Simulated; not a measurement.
# Simulated STM of honeycomb SnS, 3 layers, AB, part 3 of 4

What would an STM show on honeycomb SnS, 3 layers, AB at several biases?

Plane-wave DFT, PBE-D3(BJ), built-in PAW (the session's first sound run).

So far. Step 2 (Relaxing the slab): The lattice constant a goes from 3.750 to 3.741 Å.

**3. Images and spectra (continued)**

Level of this step: plane-wave DFT, PBE-D3(BJ), built-in PAW; Tersoff-Hamann images.

Table of local density of states 4 A over the top atom by energy, zero at the Fermi level of the run, which the smearing sets inside the gap; values in e/(Å³ eV):

| energy (eV) | mean over the cell | over Sn (atom 6) | over S (atom 5) |
| --- | --- | --- | --- |
| -2.90 | 9.1e-6 | 1.7e-5 | 4.4e-6 |
| -2.70 | 8.1e-5 | 1.2e-4 | 5.9e-5 |
| -2.50 | 1.3e-4 | 1.9e-4 | 9.7e-5 |
| -2.30 | 5.4e-6 | 7.5e-6 | 3.9e-6 |
| -2.10 | 2.2e-6 | 3.4e-6 | 1.1e-6 |
| -1.90 | 1.0e-5 | 1.3e-5 | 8.5e-6 |
| -1.70 | 3.4e-5 | 4.2e-5 | 2.9e-5 |
| -1.50 | 3.0e-5 | 3.8e-5 | 2.4e-5 |
| -1.30 | 1.2e-8 | 1.3e-8 | 1.1e-8 |
| -1.10 | 1.8e-8 | 2.4e-8 | 1.4e-8 |
| -0.90 | 7.4e-7 | 7.4e-8 | 9.7e-7 |
| -0.70 | 2.4e-7 | 3.5e-8 | 3.0e-7 |
| -0.50 | 6.9e-8 | 1.2e-7 | 3.2e-8 |
| -0.30 | 6.3e-6 | 6.9e-6 | 5.9e-6 |
| -0.10 | 1.0e-5 | 1.1e-5 | 9.5e-6 |
| 0.10 | 4.3e-5 | 1.1e-5 | 4.8e-5 |
| 0.30 | 9.2e-5 | 3.2e-5 | 9.9e-5 |
| 0.50 | 1.5e-4 | 8.9e-5 | 1.4e-4 |
| 0.70 | 1.9e-4 | 1.8e-4 | 1.8e-4 |
| 0.90 | 3.9e-4 | 3.6e-4 | 3.8e-4 |
| 1.10 | 5.1e-4 | 5.0e-4 | 5.1e-4 |
| 1.30 | 6.8e-4 | 7.0e-4 | 6.7e-4 |
| 1.50 | 6.9e-6 | 6.5e-6 | 6.1e-6 |
| 1.70 | 4.6e-5 | 4.4e-5 | 5.0e-5 |
| 1.90 | 2.9e-4 | 2.7e-4 | 4.2e-4 |
| 2.10 | 4.1e-4 | 5.3e-4 | 5.2e-4 |
| 2.30 | 0.00118 | 0.00151 | 0.00128 |
| 2.50 | 0.00371 | 0.00427 | 0.00366 |
| 2.70 | 5.4e-4 | 7.3e-4 | 4.8e-4 |
| 2.90 | 0.00120 | 0.00166 | 0.00101 |

States from -2.5 to 0 eV. Planar mean of the window's density against height over the top atom:

| height over the top atom (Å) | planar mean of the window's density (e/Å³) |
| --- | --- |
| 1.50 | 0.0105 |
| 1.75 | 0.00654 |
| 2.00 | 0.00390 |
| 2.25 | 0.00227 |
| 2.50 | 0.00130 |
| 2.75 | 7.3e-4 |
| 3.00 | 4.1e-4 |
| 3.25 | 2.3e-4 |
| 3.50 | 1.3e-4 |
| 3.75 | 7.1e-5 |
| 4.00 | 3.9e-5 |
| 4.25 | 2.1e-5 |
| 4.50 | 1.2e-5 |
| 4.75 | 6.4e-6 |
| 5.00 | 3.5e-6 |
| 5.25 | 1.9e-6 |
| 5.50 | 1.1e-6 |
| 5.75 | 5.8e-7 |
| 6.00 | 3.2e-7 |
| 6.25 | 1.8e-7 |
| 6.50 | 9.9e-8 |
| 6.75 | 5.6e-8 |
| 7.00 | 3.1e-8 |

Projected DOS per atom over height of the atomic layer and energy from the Fermi level. Layers: S Sn S Sn S Sn from below.

Ten even steps from '_' (0.00 states/eV) to '@' (2.08 states/eV), each cell a mean:
```
..--::@@____
..--..**::%%
..==::++::##
..--__::::##
--++..--::**
____..--__..
____..::__::
____::==..--
______..--**
________..::
--::________
====________
::::________
==__==--..__
++..====____
**..==..====
##::++..****
%%--**..--__
::..++..++..
....++..++..
____##--**::
____....%%==
```
Columns: height of the atomic layer (Å) from 8.5 to 19.6 (not evenly spaced); rows upwards: energy from the Fermi level (eV) from -4.97 to 3.92.

Band density in the ca plane at fractional y = 0.333, with atoms of S and Sn within 0.2 Å of it.

Values in Å⁻³, 6 rows by 16 columns, each cell a mean:
```
0.00 0.00 0.00 0.00 0.00 0.00 0.05 0.07 0.03 0.01 0.01 0.00 0.00 0.01 0.01 0.00
0.00 0.00 0.00 0.00 0.00 0.01 0.14 0.11 0.09 0.00 0.00 0.00 0.00 0.01 0.01 0.00
0.00 0.00 0.00 0.00 0.00 0.01 0.11 0.11 0.07 0.00 0.00 0.00 0.00 0.01 0.01 0.00
0.00 0.00 0.00 0.00 0.00 0.00 0.03 0.04 0.02 0.02 0.01 0.00 0.00 0.01 0.01 0.00
0.00 0.00 0.00 0.00 0.00 0.00 0.01 0.01 0.01 0.05 0.01 0.00 0.00 0.00 0.00 0.00
0.00 0.00 0.00 0.00 0.00 0.00 0.01 0.01 0.01 0.04 0.01 0.00 0.00 0.00 0.00 0.00
```
Columns run along c (16.0 Å, from fractional 0.04 to 0.61 of the cell), rows up along a (3.7 Å). Atoms in or near the plane, at fractional coordinates: S at (0.30, 0.67), Sn at (0.51, 0.67).

Band density in the ca plane at fractional y = 0.333, with atoms of S and Sn within 0.2 Å of it.

Values in Å⁻³, 6 rows by 16 columns, each cell a mean:
```
0.00 0.00 0.00 0.00 0.00 0.00 0.06 0.11 0.04 0.02 0.01 0.00 0.00 0.01 0.01 0.00
0.00 0.00 0.00 0.00 0.00 0.01 0.14 0.14 0.10 0.00 0.00 0.00 0.00 0.01 0.01 0.00
0.00 0.00 0.00 0.00 0.00 0.01 0.12 0.15 0.08 0.01 0.00 0.00 0.00 0.01 0.01 0.00
0.00 0.00 0.00 0.00 0.00 0.00 0.03 0.07 0.02 0.03 0.01 0.00 0.00 0.01 0.01 0.00
0.00 0.00 0.00 0.00 0.00 0.00 0.01 0.01 0.01 0.06 0.02 0.00 0.00 0.00 0.00 0.00
0.00 0.00 0.00 0.00 0.00 0.00 0.01 0.02 0.01 0.05 0.01 0.00 0.00 0.01 0.00 0.00
```
Columns run along c (16.0 Å, from fractional 0.04 to 0.61 of the cell), rows up along a (3.7 Å). Atoms in or near the plane, at fractional coordinates: S at (0.30, 0.67), Sn at (0.51, 0.67).

Band density in the ca plane at fractional y = 0.333, with atoms of S and Sn within 0.2 Å of it.

Ten even steps from '0' (-0.02 Å⁻³) to '9' (0.36 Å⁻³), each cell a mean:
```
00000000000000001135653211111011111112321100
00000000000000001369996210000000110112432101
00000000000000001487487310000000000100342111
00000000000000001487387310000000000100342111
00000000000000001369996210000000110112432111
00000000000000001135663211110011111112321100
00000000000000000112222111111111111111111000
00000000000000000011111112211111221100110000
00000000000000000001111112211112221100110000
00000000000000000112221112211111111111111000
```
Columns run along c (16.0 Å, from fractional 0.04 to 0.61 of the cell), rows up along a (3.7 Å). Atoms in or near the plane, at fractional coordinates: S at (0.30, 0.67), Sn at (0.51, 0.67).

Over the biases and setpoints the corrugation runs from 0.054 to 1.00 Å.

**4. Another functional: hamiltonian.xc = "rpbe"**

This step: plane-wave DFT, RPBE, built-in PAW; Tersoff-Hamann images, but for the change named below.

The geometry is kept and the functional is RPBE; other changes against the main runs: but for the change named below files and no dispersion term, which doesn't act on the electrons.

Input file input.yaml:

```yaml
crystal:
  lattice:
    - [3.7407613627, 0.0, 0.0]
    - [-1.8703806813, 3.2395943696, 0.0]
    - [0.0, 0.0, 28.0866875442]
  atoms:
    - { symbol: S, position: [0.6666666667, 0.3333333333, 0.3026344772] }
    - { symbol: Sn, position: [0.3333333333, 0.6666666667, 0.3544546168] }
    - { symbol: S, position: [0.0, 0.0, 0.4599891224] }
    - { symbol: Sn, position: [0.6666666667, 0.3333333333, 0.5124825287] }
    - { symbol: S, position: [0.6666666667, 0.3333333333, 0.6449734544] }
    - { symbol: Sn, position: [0.3333333333, 0.6666666667, 0.6973655228] }
kpoints:
  mp_grid: { grid: [18, 18, 1] }
hamiltonian:
  xc: rpbe
scf:
  occupations: { method: fermi_dirac, width: 0.05 }
  convergence: { dr2_threshold: 1.0e-09 }
  n_extra_bands: 13
efield:
  axis: 3
  dipole_correction: true
  ramp_position: 0.97
  ramp_width: 0.06
output:
  band_densities: [{ e_range: [-1.5, 0] }, { e_range: [0, 1.5] }]
  write_potential: true
  write_density: true
  volumetric_format: npy
```

The run is started by

```
$ dft run input.yaml --threads 4 --pin off --max-ram 6144MiB --backend cpu --events-out ev --progress --plain --runs-dir out
```

Numbers of over 12 decimals in the logs are rounded to 6 here.

What it wrote:

```text
[...]
Crystal: 6 atoms, lattice volume = 340.370 Å³
Basis set: ecut = 420 eV, 6669 PW (Γ)
Bands: 43, of which v1, the nominal top of the filled ones, is band 30 counted from 1 (29 counted from 0)
Symmetry: 6 space group operations
[...]
k-points: 37 of 324 (time reversal used)
[...]
SCF iter   1: F=—  HF=-20817.063294 eV  |F-HF|=—  |Δ(HF+E_count)|=         —  Δρ=2.62e-3  dr2=1.45e-1  ethr=1.77e-3  p=0.151 e·Å  D=8.01e-2 V/Å  ΔV_dip=-2.25 eV  dr2_dipole=3.38e-2  V_vac-E_F(+/−)=3.17/5.42 eV  ⟨swp⟩=8.1  Hψ=8007  notcnv=0  defer=54
[...]
SCF iter  14: F=-20817.034690 eV  HF=-20817.034690 eV  |F-HF|=1.53e-10  |Δ(HF+E_count)|=  8.15e-10  Δρ=1.69e-7  dr2=2.91e-10  ethr=1.67e-12  p=0.185 e·Å  D=9.82e-2 V/Å  ΔV_dip=-2.76 eV  dr2_dipole=1.01e-12  V_vac-E_F(+/−)=3.18/5.94 eV  ⟨swp⟩=13.9  Hψ=5713  notcnv=0
SCF 1 converged in 14 iterations: F = -20817.034690 eV  dr2 = 2.91e-10
[...]
SCF converged after 14 iterations
Free energy (F): -20817.034690 eV
[...]
Internal energy: -20817.028959 eV  (E = F + TS)
E sigma→0 (E₀):  -20817.031824 eV
Entropy (-TS):   -0.005731 eV (-0.955 meV/atom)
Fermi energy:    1.215225 eV
Dipole field:    D = 0.098230 V/Å  (p = 0.184771 e·Å, saw-weighted, corrected)
Work function:   Φ+ = 3.1761 eV   Φ− = 5.9351 eV
[...]
--- Band table (eV; the first three rows and the last of 37) ---
  k-point 0: bands = [... 26 lower, -0.7050, 0.0649, 0.0649, 0.9559, 1.8128, 2.7876, 4.0588, 4.0646, ... 9 higher]
  k-point 1: bands = [... 26 lower, -0.6156, -0.1416, 0.0259, 1.0071, 1.9623, 2.9357, 4.1125, 4.1572, ... 9 higher]
  k-point 2: bands = [... 26 lower, -0.6264, -0.5069, -0.0827, 1.0685, 2.2743, 3.2017, 3.9214, 4.2715, ... 9 higher]
  k-point 36: bands = [... 26 lower, -1.4538, -1.4448, -0.7019, 0.0850, 1.4051, 2.2223, 2.9508, 3.1141, ... 9 higher]
--- Band densities, each state counted as filled ---
  window                                       electrons  max residual (eV)  cut levels
  e_range: [-1.5, 0]                            2.271605             3.8e-6           0
  e_range: [0, 1.5]                             3.364198             4.6e-4           0
```

Run time: 19 s. Hardware: 4 threads of Intel Xeon Platinum 8259CL at 2.50GHz (Skylake/Cascade Lake), shared host; peak memory 1.1 GiB; 74 s of CPU time.

Numbers from this step:

```yaml
energy_at_zero_smearing: -20817.0318 eV
dipole_along_the_normal: 0.1848 e·Å
decay_constant_at_minus_1p5_v: 0.8837 Å⁻¹
decay_constant_at_plus_1p5_v: 0.7406 Å⁻¹
step_between_the_vacuum_levels: -2.759 eV
```

Tip height over the top atom over a1 and a2. Constant current at the density 4.555e-05 e/Å^3, sample bias -1.5 V.

Values in Å, 12 rows by 16 columns, each cell a mean:
```
2.44 2.46 2.48 2.50 2.52 2.54 2.55 2.55 2.55 2.55 2.53 2.51 2.49 2.47 2.45 2.44
2.46 2.49 2.52 2.54 2.57 2.58 2.59 2.59 2.59 2.57 2.55 2.52 2.50 2.47 2.45 2.45
2.49 2.52 2.55 2.58 2.60 2.62 2.62 2.62 2.60 2.58 2.55 2.52 2.48 2.46 2.45 2.46
2.51 2.54 2.58 2.60 2.62 2.63 2.63 2.62 2.60 2.57 2.53 2.49 2.46 2.44 2.44 2.47
2.52 2.56 2.59 2.61 2.63 2.63 2.62 2.60 2.57 2.53 2.49 2.45 2.42 2.42 2.44 2.48
2.53 2.56 2.59 2.61 2.61 2.61 2.59 2.56 2.52 2.48 2.44 2.41 2.39 2.41 2.44 2.48
2.52 2.55 2.57 2.58 2.58 2.57 2.54 2.51 2.47 2.43 2.39 2.37 2.37 2.40 2.44 2.48
2.51 2.53 2.55 2.55 2.54 2.52 2.49 2.45 2.41 2.38 2.35 2.35 2.36 2.40 2.44 2.48
2.49 2.51 2.51 2.51 2.49 2.47 2.44 2.41 2.38 2.36 2.35 2.36 2.38 2.41 2.44 2.47
2.47 2.48 2.47 2.47 2.45 2.44 2.42 2.41 2.40 2.39 2.39 2.40 2.41 2.43 2.44 2.46
2.45 2.45 2.45 2.45 2.45 2.45 2.44 2.44 2.44 2.44 2.44 2.44 2.44 2.44 2.45 2.45
2.44 2.44 2.45 2.46 2.47 2.49 2.49 2.50 2.50 2.50 2.49 2.48 2.47 2.46 2.45 2.44
```
Columns: a1 from 0 to 0.963; rows upwards: a2 from 0 to 0.963.

Tip height over the top atom over a1 and a2. Constant current at the density 4.252e-03 e/Å^3, sample bias +1.5 V.

Ten even steps from '0' (2.04 Å) to '9' (2.66 Å):
```
999999887766656667788999999
999998877665555667788999999
999988776554445567788999999
999887765544445567788999999
998877654433344567788999999
888776543222234567788899999
887765432111234567788888888
877654321001234567788888888
776554210001245567778888887
766543210012345667777777777
665443211123445667777777777
665443222234456667777777776
655444333444556666677776666
665554444555666666666666666
666555555566666666666666666
666666666666666666666666666
777777777777766666666666677
777777777777766666666666777
888888888777776666666677777
888888888877776666666777788
899999888877776666667777888
999999988877776666677778889
999999988877766666677788899
999999988877766666777888999
999999988877766667778889999
999999988777666667778899999
999999888776666667788899999
```
Columns: a1 from 0 to 0.963; rows upwards: a2 from 0 to 0.963.

The gap is 0.24 eV.

**5. Another functional: hamiltonian.xc = "r2scan"**

This step: plane-wave DFT, r2SCAN, built-in PAW; Tersoff-Hamann images, but for the change named below.

The geometry is kept and the functional is r2SCAN; other changes against the main runs: but for the change named below files, cutoff 420 → 500 and no dispersion term, which doesn't act on the electrons.

Edit input.yaml of step 4 so:

```diff
@@ -15,3 +15,3 @@
 hamiltonian:
-  xc: rpbe
+  xc: r2scan
 scf:
```

What it wrote:

```text
[...]
Crystal: 6 atoms, lattice volume = 340.370 Å³
Basis set: ecut = 500 eV, 8611 PW (Γ), exchange–correlation on 120×120×864 points (64 copies of the dense FFT grid, shifted against one another)
Bands: 43, of which v1, the nominal top of the filled ones, is band 30 counted from 1 (29 counted from 0)
Symmetry: 6 space group operations
[...]
k-points: 37 of 324 (time reversal used)
[...]
SCF iter   1: F=—  HF=-20835.439734 eV  |F-HF|=—  |Δ(HF+E_count)|=         —  Δρ=4.38e-3  dr2=1.75e-1  dr2_τ=2.26e-2  ethr=1.77e-3  p=0.151 e·Å  D=8.01e-2 V/Å  ΔV_dip=-2.25 eV  dr2_dipole=2.07e-2  V_vac-E_F(+/−)=3.34/5.58 eV  ⟨swp⟩=8.2  Hψ=8070  notcnv=0  defer=65
[...]
SCF iter  12: F=-20835.432732 eV  HF=-20835.432732 eV  |F-HF|=8.00e-11  |Δ(HF+E_count)|=   1.92e-9  Δρ=2.46e-7  dr2=4.16e-10  dr2_τ=1.09e-11  ethr=1.67e-12  p=0.195 e·Å  D=1.04e-1 V/Å  ΔV_dip=-2.91 eV  dr2_dipole=1.08e-11  V_vac-E_F(+/−)=3.31/6.23 eV  ⟨swp⟩=14.2  Hψ=6381  notcnv=0
SCF 1 converged in 12 iterations: F = -20835.432732 eV  dr2 = 4.16e-10
[...]
SCF converged after 12 iterations
Free energy (F): -20835.432732 eV
[...]
Internal energy: -20835.428951 eV  (E = F + TS)
E sigma→0 (E₀):  -20835.430842 eV
Entropy (-TS):   -0.003781 eV (-0.630 meV/atom)
Fermi energy:    1.005240 eV
Dipole field:    D = 0.103751 V/Å  (p = 0.195156 e·Å, saw-weighted, corrected)
Work function:   Φ+ = 3.3134 eV   Φ− = 6.2274 eV
[...]
--- Band table (eV; the first three rows and the last of 37) ---
  k-point 0: bands = [... 26 lower, -1.0415, -0.2471, -0.2471, 0.7287, 1.7715, 2.8106, 4.1668, 4.3620, ... 9 higher]
  k-point 1: bands = [... 26 lower, -0.9584, -0.4550, -0.2877, 0.7759, 1.9252, 2.9564, 4.1874, 4.2686, ... 9 higher]
  k-point 2: bands = [... 26 lower, -0.9541, -0.8463, -0.4007, 0.8330, 2.2466, 3.2024, 3.8427, 4.3451, ... 9 higher]
  k-point 36: bands = [... 26 lower, -1.9041, -1.7902, -1.0433, -0.2015, 1.1931, 2.1012, 2.9048, 3.0223, ... 9 higher]
--- Band densities, each state counted as filled ---
  window                                       electrons  max residual (eV)  cut levels
  e_range: [-1.5, 0]                            2.160494             2.5e-6           0
  e_range: [0, 1.5]                             3.253086             2.3e-4           0
```

Run time: 38 s. Hardware: 4 threads; peak memory 1.8 GiB.

Numbers from this step:

```yaml
energy_at_zero_smearing: -20835.4308 eV
dipole_along_the_normal: 0.1952 e·Å
decay_constant_at_minus_1p5_v: 0.9629 Å⁻¹
decay_constant_at_plus_1p5_v: 0.8101 Å⁻¹
step_between_the_vacuum_levels: -2.914 eV
```

Tip height over the top atom over a1 and a2. Constant current at the density 3.538e-05 e/Å^3, sample bias -1.5 V.

Values in Å, 12 rows by 16 columns, each cell a mean:
```
2.47 2.48 2.48 2.49 2.51 2.52 2.53 2.53 2.53 2.52 2.51 2.50 2.49 2.48 2.48 2.47
2.48 2.49 2.50 2.52 2.54 2.56 2.57 2.57 2.56 2.55 2.53 2.51 2.49 2.48 2.47 2.47
2.48 2.50 2.53 2.56 2.58 2.60 2.60 2.60 2.58 2.56 2.53 2.50 2.48 2.47 2.47 2.47
2.49 2.52 2.56 2.58 2.60 2.61 2.61 2.60 2.57 2.54 2.51 2.48 2.47 2.46 2.46 2.47
2.50 2.54 2.57 2.60 2.61 2.61 2.60 2.58 2.55 2.51 2.48 2.46 2.45 2.45 2.46 2.47
2.51 2.54 2.57 2.59 2.59 2.59 2.57 2.54 2.51 2.47 2.45 2.43 2.43 2.43 2.45 2.48
2.51 2.53 2.55 2.56 2.56 2.55 2.52 2.49 2.46 2.44 2.42 2.41 2.41 2.43 2.45 2.48
2.50 2.52 2.53 2.53 2.52 2.50 2.48 2.46 2.43 2.41 2.40 2.40 2.41 2.43 2.45 2.47
2.49 2.50 2.50 2.50 2.49 2.47 2.45 2.44 2.42 2.41 2.40 2.41 2.42 2.44 2.46 2.47
2.48 2.48 2.48 2.48 2.47 2.46 2.45 2.43 2.42 2.42 2.42 2.43 2.44 2.45 2.46 2.47
2.47 2.47 2.47 2.47 2.47 2.46 2.46 2.45 2.45 2.45 2.45 2.45 2.46 2.47 2.47 2.47
2.47 2.47 2.47 2.48 2.48 2.48 2.48 2.49 2.49 2.49 2.48 2.48 2.48 2.47 2.47 2.47
```
Columns: a1 from 0 to 0.967; rows upwards: a2 from 0 to 0.967.

Tip height over the top atom over a1 and a2. Constant current at the density 3.571e-03 e/Å^3, sample bias +1.5 V.

Ten even steps from '_' (2.13 Å) to '@' (2.68 Å), each cell a mean:
```
@@@@@@@@@@%%%%####**++++++========++++****####%%%%@@@@@@@@@@
@@@@@@@@%%%%##****++++============++++****####%%%%@@@@@@@@@@
@@@@%%%%####****++++====------======++****####%%%%@@@@@@@@@@
%%%%%%####**++++====--::::::----====++****####%%%%@@@@@@@@@@
%%%%##****++++==--::::....::::--====++****####%%%%%%%%@@%%%%
####****++====--::..____....::--====++****####%%%%%%%%%%%%%%
****++++====--::..________..::--==++++****######%%%%%%%%####
**++++====--::..________..::----==++++****################**
++++====--::::....__....::----====++++******##########******
++======----::::::::::::----====++++++******######********++
++======----------------======++++++********************++++
++++======================++++++++++******************++++++
++++++++++++++++++++++++++++++++************************++++
************************************************************
************************************************************
############################**********************##########
%%%%%%%%%%%%%%%%%%############****************############%%
%%%%%%@@%%%%%%%%%%%%%%######****************########%%%%%%%%
@@@@@@@@@@@@@@%%%%%%%%######****************######%%%%%%@@@@
@@@@@@@@@@@@@@%%%%%%####********++++******######%%%%%%@@@@@@
@@@@@@@@@@@@@@%%%%####******++++++++++****####%%%%%%@@@@@@@@
@@@@@@@@@@@@%%%%####****++++++++++++++****####%%%%@@@@@@@@@@
```
Columns: a1 from 0 to 0.967; rows upwards: a2 from 0 to 0.967.

The gap is 0.30 eV.

[end of part 3 of 4]

[Logs are printed without paths, hosts, clocks, repeated set-up lines and the standing remarks that a program may print on its own settings, such as how far it seeks lower states.]

[Hosts, paths, dates, database ids (printed as entryN), source tags and the programs' standing remarks are cut or masked in the printed files.]
